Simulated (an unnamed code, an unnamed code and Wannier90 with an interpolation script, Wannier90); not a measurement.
**Settings in Wannier-interpolated G0W0: BaSrMgWO6 (F-43m)**

Wanted: errors and cost of interpolated bands of BaSrMgWO6 (F-43m) under coarser or faulty settings.

Calculated with Wannier90 4.0.3; maximally localised Wannier functions from the overlaps of LDA states (plane waves, PAW).

### 1. Set-up

It takes space group F-43m (No. 216, cubic). Conventional cell: a = 8.136 Å, b = 8.136 Å, c = 8.136 Å, α = 90.00°, β = 90.00°, γ = 90.00°. Ba has 12 O at 2.88 Å nearest. Sr has 12 O at 2.88 Å nearest. Mg has 6 O at 2.11 Å nearest. W has 6 O at 1.96 Å nearest. Nearest to O lie 1 W at 1.96 Å and 1 Mg at 2.11 Å and 2 Sr at 2.88 Å and 2 Ba at 2.88 Å. Farther neighbours and most contacts between anions are not listed.

The cell and positions are those that the Materials Project relaxed with its own functionals (PBE, PBE+U or r2SCAN), kept fixed. Spin-orbit coupling is left out unless a step names it.

### 2. Wannier model on 8×8×8, by Wannier90

Localised functions give a small Hamiltonian that interpolates between mesh points at no cost.

w.win reads:

```
num_iter = 1200
conv_tol = 1.0e-8
conv_window = 5
dis_num_iter = 4000
dis_conv_tol = 1.0e-8
dis_mix_ratio = 0.7
write_hr = true
use_ws_distance = false
num_print_cycles = 50
! dft wannier90 interface
! projections by site (counted from 0) and shell: 4 2P, 5 2P, 6 2P, 7 2P, 8 2P, 9 2P, 3 5D
! states of the run's bands (counted from 1): 1-56
num_bands = 56
num_wann  = 23
dis_win_min = 3.24
dis_win_max = 17.86
dis_froz_min = 3.24
dis_froz_max = 13.65
guiding_centres = true

begin unit_cell_cart
Ang
                      0.0                 4.068012                 4.068012
                 4.068012                      0.0                 4.068012
                 4.068012                 4.068012                      0.0
end unit_cell_cart

begin atoms_frac
Ba                      0.25                     0.25                     0.25
Sr                      0.75                     0.75                     0.75
Mg                       0.5                      0.5                      0.5
W                        0.0                      0.0                      0.0
O                   0.240848                 0.759152                 0.240848
O                   0.240848                 0.240848                 0.759152
O                   0.759152                 0.240848                 0.240848
O                   0.759152                 0.240848                 0.759152
O                   0.759152                 0.759152                 0.240848
O                   0.240848                 0.759152                 0.759152
end atoms_frac

mp_grid = 8 8 8

[... the mesh's points ...]
```

Command:

```
$ OMP_NUM_THREADS=1 mpirun -n 4 wannier90.x w > wannier90.x.log
```

Numbers of over 12 decimals in the logs are rounded to 6 here.

The program printed:

```text
TEM
                                    ------

                              Lattice Vectors (Ang)
                    a_1     0.000000   4.068012   4.068012
                    a_2     4.068012   0.000000   4.068012
                    a_3     4.068012   4.068012   0.000000

                   Unit Cell Volume:     134.64080  (Ang^3)

                        Reciprocal-Space Vectors (Ang^-1)
                    b_1    -0.772267   0.772267   0.772267
                    b_2     0.772267  -0.772267   0.772267
                    b_3     0.772267   0.772267  -0.772267

 *----------------------------------------------------------------------------*
 |   Site       Fractional Coordinate          Cartesian Coordinate (Ang)     |
 +----------------------------------------------------------------------------+
 | ba   1   0.25000   0.25000   0.25000   |    2.03401   2.03401   2.03401    |
 | sr   1   0.75000   0.75000   0.75000   |    6.10202   6.10202   6.10202    |
 | mg   1   0.50000   0.50000   0.50000   |    4.06801   4.06801   4.06801    |
 | w    1   0.00000   0.00000   0.00000   |    0.00000   0.00000   0.00000    |
 | o    1   0.24085   0.75915   0.24085   |    4.06801   1.95955   4.06801    |
 | o    2   0.24085   0.24085   0.75915   |    4.06801   4.06801   1.95955    |
 | o    3   0.75915   0.24085   0.24085   |    1.95955   4.06801   4.06801    |
 | o    4   0.75915   0.24085   0.75915   |    4.06801   6.17648   4.06801    |
 | o    5   0.75915   0.75915   0.24085   |    4.06801   4.06801   6.17648    |
 | o    6   0.24085   0.75915   0.75915   |    6.17648   4.06801   4.06801    |
 *----------------------------------------------------------------------------*
                                ------------
                                K-POINT GRID
                                ------------

             Grid size =  8 x  8 x  8      Total points =  512

 *---------------------------------- MAIN ------------------------------------*
 |  Number of Wannier Functions               :                23             |
 |  Number of Objective Wannier Functions     :                23             |
 |  Number of input Bloch states              :                56             |
 |  Output verbosity (1=low, 5=high)          :                 1             |
 |  Timing Level (1=low, 5=high)              :                 1             |
 |  Optimisation (0=memory, 3=speed)          :                 3             |
 |  Length Unit                               :               Ang             |
 |  Post-processing setup (write *.nnkp)      :                 F             |
 |  Using Gamma-only branch of algorithms     :                 F             |
 *----------------------------------------------------------------------------*
 *------------------------------- WANNIERISE ---------------------------------*
[...]
------------------------------------------------------------------------------
 Initial State
  WF centre and spread    1  (  4.068012,  1.957206,  4.068012 )     1.24182369
  WF centre and spread    2  (  4.068012,  1.957206,  4.068012 )     1.24182369
  WF centre and spread    3  (  4.068012,  2.048642,  4.068012 )     1.06707949
[...]
Sum of centres and spreads ( 73.224216, 73.224216, 73.224216 )    30.31825290

      0     0.303E+02     0.0000000000       30.3182529044      12.16  <-- CONV
        O_D=      0.0030871 O_OD=      0.9966572 O_TOT=     30.3182529 <-- SPRD
 ------------------------------------------------------------------------------
 Cycle:      1
[...]
Sum of centres and spreads ( 73.224216, 73.224216, 73.224216 )    30.25684699

      1    -0.614E-01     0.1938542648       30.2568469853      12.25  <-- CONV
        O_D=      0.0024455 O_OD=      0.9358929 O_TOT=     30.2568470 <-- SPRD
 Delta: O_D= -0.6415730E-03 O_OD= -0.6076435E-01 O_TOT= -0.6140592E-01 <-- DLTA
 ------------------------------------------------------------------------------
 Cycle:     50
[...]
Sum of centres and spreads ( 73.224216, 73.224216, 73.224216 )    29.99269118

     50    -0.213E-05     0.0012972542       29.9926911847      15.81  <-- CONV
        O_D=      0.0016525 O_OD=      0.6725301 O_TOT=     29.9926912 <-- SPRD
 Delta: O_D= -0.1386328E-06 O_OD= -0.1992734E-05 O_TOT= -0.2131367E-05 <-- DLTA
 ------------------------------------------------------------------------------

             <<<     Delta < 1.000E-08  over  5 iterations     >>>
             <<< Wannierisation convergence criteria satisfied >>>

 Final State
[...]
WF centre and spread   22  ( -0.000000,  0.000000, -0.000000 )     2.28207754
  WF centre and spread   23  ( -0.000000,  0.000000,  0.000000 )     1.53814177
  Sum of centres and spreads ( 73.224216, 73.224216, 73.224216 )    29.99268172

         Spreads (Ang^2)       Omega I      =    29.318508623
        ================       Omega D      =     0.001650943
                               Omega OD     =     0.672522152
    Final Spread (Ang^2)       Omega Total  =    29.992681718
 ------------------------------------------------------------------------------

 Writing checkpoint file w.chk... done

 *---------------------------------------------------------------------------*
 |                               PLOTTING                                    |
 *---------------------------------------------------------------------------*

 All done: wannier90 exiting
```

This step gave:

```yaml
gauge_invariant_spread: 29.32 Å²
diagonal_spread: 0.001651 Å²
off_diagonal_spread: 0.6725 Å²
total_spread: 29.99 Å²
disentanglement_steps: 200
r_m_s_interpolation_error: 1.24e-4 eV
r_m_s_error_near_the_gap: 1.31e-4 eV
```

Near the gap the model misses directly solved bands by 0.1 meV r.m.s. and by 1 meV at most in the window tested. This tests the starting bands, not the corrections carried with them.

### 3. Wannier model on 8×8×8, by the program's own minimiser

This step: maximally localised Wannier functions, LDA, plane waves, PAW.

input.yaml reads:

```yaml
crystal:
  lattice:
    - [0.0, 4.068012, 4.068012]
    - [4.068012, 0.0, 4.068012]
    - [4.068012, 4.068012, 0.0]
  atoms:
    - { symbol: Ba, position: [0.25, 0.25, 0.25] }
    - { symbol: Sr, position: [0.75, 0.75, 0.75] }
    - { symbol: Mg, position: [0.5, 0.5, 0.5] }
    - { symbol: W, position: [0.0, 0.0, 0.0] }
    - { symbol: O, position: [0.240848, 0.759152, 0.240848] }
    - { symbol: O, position: [0.240848, 0.240848, 0.759152] }
    - { symbol: O, position: [0.759152, 0.240848, 0.240848] }
    - { symbol: O, position: [0.759152, 0.240848, 0.759152] }
    - { symbol: O, position: [0.759152, 0.759152, 0.240848] }
    - { symbol: O, position: [0.240848, 0.759152, 0.759152] }
kpoints:
  mp_grid: { grid: [4, 4, 4] }
hamiltonian:
  xc: lda
scf:
  occupations: { method: fixed }
  n_extra_bands: 71
output:
  wannier:
    kmesh: [8, 8, 8]
    projections: [{ species: O, l: p, shell: 2 }, { species: W, l: d, shell: 5 }]
    minimise: true
    write_hr: true
    seedname: w
    conv_tol: 1.0e-06
    max_iter: 20000
    stability_check: false
    disentanglement:
      window: [3.24, 17.86]
      frozen_window: [3.24, 13.65]
      conv_tol: 1.0e-08
```

Command:

```
$ dft run input.yaml --threads 4 --pin off --max-ram 18432MiB --backend cpu --events-out ev --progress --plain --runs-dir out
```

The program printed:

```text
scf.n_extra_bands = 71 over 40 filled bands (N_el = 80.0): the run solves 111 bands
Engine: dft, aarch64-unknown-linux-gnu
Pseudopotentials: kind: paw
Pseudopotential: Ba, paw, valence charge 10, recommended cutoff 420 eV (normal), Ba.paw
Pseudopotential: Sr, paw, valence charge 10, recommended cutoff 420 eV (normal), Sr.paw
Pseudopotential: Mg, paw, valence charge 10, recommended cutoff 420 eV (normal), Mg.paw
Pseudopotential: W, paw, valence charge 14, recommended cutoff 420 eV (normal), W.paw
Pseudopotential: O, paw, valence charge 6, recommended cutoff 420 eV (normal), O.paw
Functional definition: SPW92
  exchange = slater_x
  correlation = pw_c
Crystal: 10 atoms, lattice volume = 134.641 Å³
Basis set: ecut = 420 eV, 2685 PW (Γ)
Bands: 111, of which v1, the nominal top of the filled ones, is band 40 counted from 1 (39 counted from 0)
Symmetry: 24 space group operations
Space group: F-43m (ITA 216), of the structure as read, at distance tolerance 5.1e-5 Å
k-points: 8 of 64 (time reversal used)
Non-local potential: Ba, projectors of the file, l = 0: 3, l = 1: 2, l = 2: 2, l = 3: 2
Non-local potential: Sr, projectors of the file, l = 0: 3, l = 1: 2, l = 2: 2
Non-local potential: Mg, projectors of the file, l = 0: 3, l = 1: 2, l = 2: 1
Non-local potential: W, projectors of the file, l = 0: 3, l = 1: 2, l = 2: 2, l = 3: 1
Non-local potential: O, projectors of the file, l = 0: 2, l = 1: 2, l = 2: 1
PAW form: soft (Blöchl's): semilocal exchange-correlation on the pseudo side does not see the compensation charge
[...]
SCF 1 converged in 7 iterations: F = -24600.131575 eV  dr2 = 2.70e-9
[...]
NSCF: frozen V_eff on 32 k-points
the Wannier pass solved 32 of the 512 points of its mesh, and has the states at the others by symmetry: states obtained by the crystal's operations at points that were solved too leave a residual of 1.32e-12 eV (read by the count's bands and the next), within 5.56e-6 eV
SCF converged after 7 iterations
Free energy (F): -24600.131575 eV
Harris-Foulkes:  -24600.131575 eV  (|F-HF|=1.27e-9)
Internal energy: -24600.131575 eV  (E = F + TS)
E sigma→0 (E₀):  -24600.131575 eV
Fermi energy:    8.710497 eV
--- Per-component energies (eV) ---
  E_band       = -602.043866
  E_kinetic    = 1978.947447
  E_local      = -5403.011289  (includes V_loc(G=0)·N_el)
  E_nonlocal   = 662.249053
  E_hartree    = 1876.003737
  E_xc         = -1068.406925
  E_vxc        = -1134.828335  (∫ρ·V_xc dr)
  E_paw        = -17115.131030  (= ΣΔE_a)
  E_vpaw       = -457.423995  (= ΣTr[D̂ρ^β])
  E_aug_tail   = 0.014732  (compensation charges beyond the density's cutoff)
  E_ewald      = -5532.389112
  E_core_change = 1.591812  (= ΣΔE_core)
  E_smearing   = -0.000000  (= −TS)
  E_closure    = 0.000000  (closes the sum)
  Σ components = -24600.131575   (vs F -24600.131575, Δ=0.00e0)
--- Band table (eV; the first three rows and the last of 8) ---
  k-point 0: bands = [... 36 lower, 8.3100, 8.7105, 8.7105, 8.7105, 11.5551, 11.5551, 11.5551, 13.7135, ... 67 higher]
  k-point 1: bands = [... 36 lower, 8.1826, 8.4225, 8.4225, 8.5549, 11.6976, 11.7896, 11.7896, 14.4207, ... 67 higher]
  k-point 2: bands = [... 36 lower, 8.0105, 8.1500, 8.1500, 8.3077, 11.8201, 11.9447, 11.9447, 15.5799, ... 67 higher]
  k-point 7: bands = [... 36 lower, 7.5018, 7.6770, 8.2165, 8.3030, 11.8969, 11.9216, 12.4688, 15.3690, ... 67 higher]
Wannier search: line search 1 of at most 20000: gauge-dependent spread (as the search counts it) 0.9383937 Å², largest recent change 6.1e-2 Å² against conv_tol 1.0e-6 Å², 0 stops escaped
```

Elapsed: 33 s, on 4 threads; peak memory 3.3 GiB; 1.8 min of CPU time.

Reading the cycles: dr2 is the Hartree energy of the density residual (eV), the measure of convergence; HF is the Harris–Foulkes estimate of the energy, which meets the free energy F at convergence.

Numbers from this step:

- gauge-invariant spread: 29.32 Å²
- diagonal spread: 0.001651 Å²
- off-diagonal spread: 0.6726 Å²
- total spread: 29.99 Å²
- least projectability: 0.4479
- localisation steps: 58
- disentanglement steps: 180
- r.m.s. interpolation error: 1.23e-4 eV
- r.m.s. error near the gap: 1.30e-4 eV

Near the gap the model misses directly solved bands by 0.1 meV r.m.s. and by 1 meV at most in the window tested. This tests the starting bands, not the corrections carried with them.

Frozen up to 4.94 eV; above it the model need not follow the bands. The electronic bands at the labelled points (eV, zero at the valence-band top; v1 is the highest filled band, c1 the lowest empty one):

```
    point     v4     v3     v2     v1    c1    c2    c3    c4
        Γ  -0.40   0.00   0.00   0.00  2.84  2.84  2.84  8.61
  halfway  -0.73  -0.41  -0.41  -0.03  2.73  3.35  3.35  7.60
        X  -1.07  -0.79  -0.79  -0.06  2.64  3.76  3.76  6.44
  halfway  -1.03  -0.95  -0.79  -0.11  2.73  3.71  3.72  6.58
        U  -0.89  -0.89  -0.77  -0.24  2.91  3.57  3.63  6.92
jump to K  -0.89  -0.89  -0.77  -0.24  2.91  3.57  3.63  6.92
  halfway  -0.59  -0.43  -0.35  -0.22  3.04  3.17  3.18  8.15
        Γ  -0.40   0.00   0.00   0.00  2.84  2.84  2.84  8.61
  halfway  -0.53  -0.29  -0.29  -0.16  2.99  3.08  3.08  8.34
        L  -0.70  -0.56  -0.56  -0.40  3.11  3.23  3.23  8.10
  halfway  -0.82  -0.75  -0.53  -0.43  3.17  3.22  3.51  7.48
        W  -1.21  -1.03  -0.49  -0.41  3.19  3.21  3.76  6.99
  halfway  -0.97  -0.91  -0.87  -0.16  2.81  3.59  3.76  6.69
        X  -1.07  -0.79  -0.79  -0.06  2.64  3.76  3.76  6.44
```

The same for Kohn-Sham, solved directly:

```csv
point,v4,v3,v2,v1,c1,c2,c3,c4
Γ,-0.40,0.00,0.00,0.00,2.84,2.84,2.84,5.00
X,-1.07,-0.79,-0.79,-0.06,2.64,3.76,3.76,6.20
U,-0.89,-0.89,-0.77,-0.24,2.91,3.57,3.63,6.57
K,-0.89,-0.89,-0.77,-0.24,2.91,3.57,3.63,6.57
Γ,-0.40,0.00,0.00,0.00,2.84,2.84,2.84,5.00
L,-0.70,-0.56,-0.56,-0.40,3.11,3.23,3.23,6.87
W,-1.21,-1.03,-0.49,-0.41,3.19,3.21,3.76,6.66
X,-1.07,-0.79,-0.79,-0.06,2.64,3.76,3.76,6.20
```

(Part 1 of 3 ends here.)

[Paths, hosts, dates, memory and timing lines, banners, echoed tables and standing remarks are left out of the program output.]

[Logs are printed without paths, hosts, clocks, repeated set-up lines and the standing remarks that a program may print on its own settings, such as how far it seeks lower states.]

[Runs of the session that timed out or met a known fault of the program may be left out.]

[Hosts, paths, dates, database ids (printed as entryN), source tags and the programs' standing remarks are cut or masked in the printed files.]
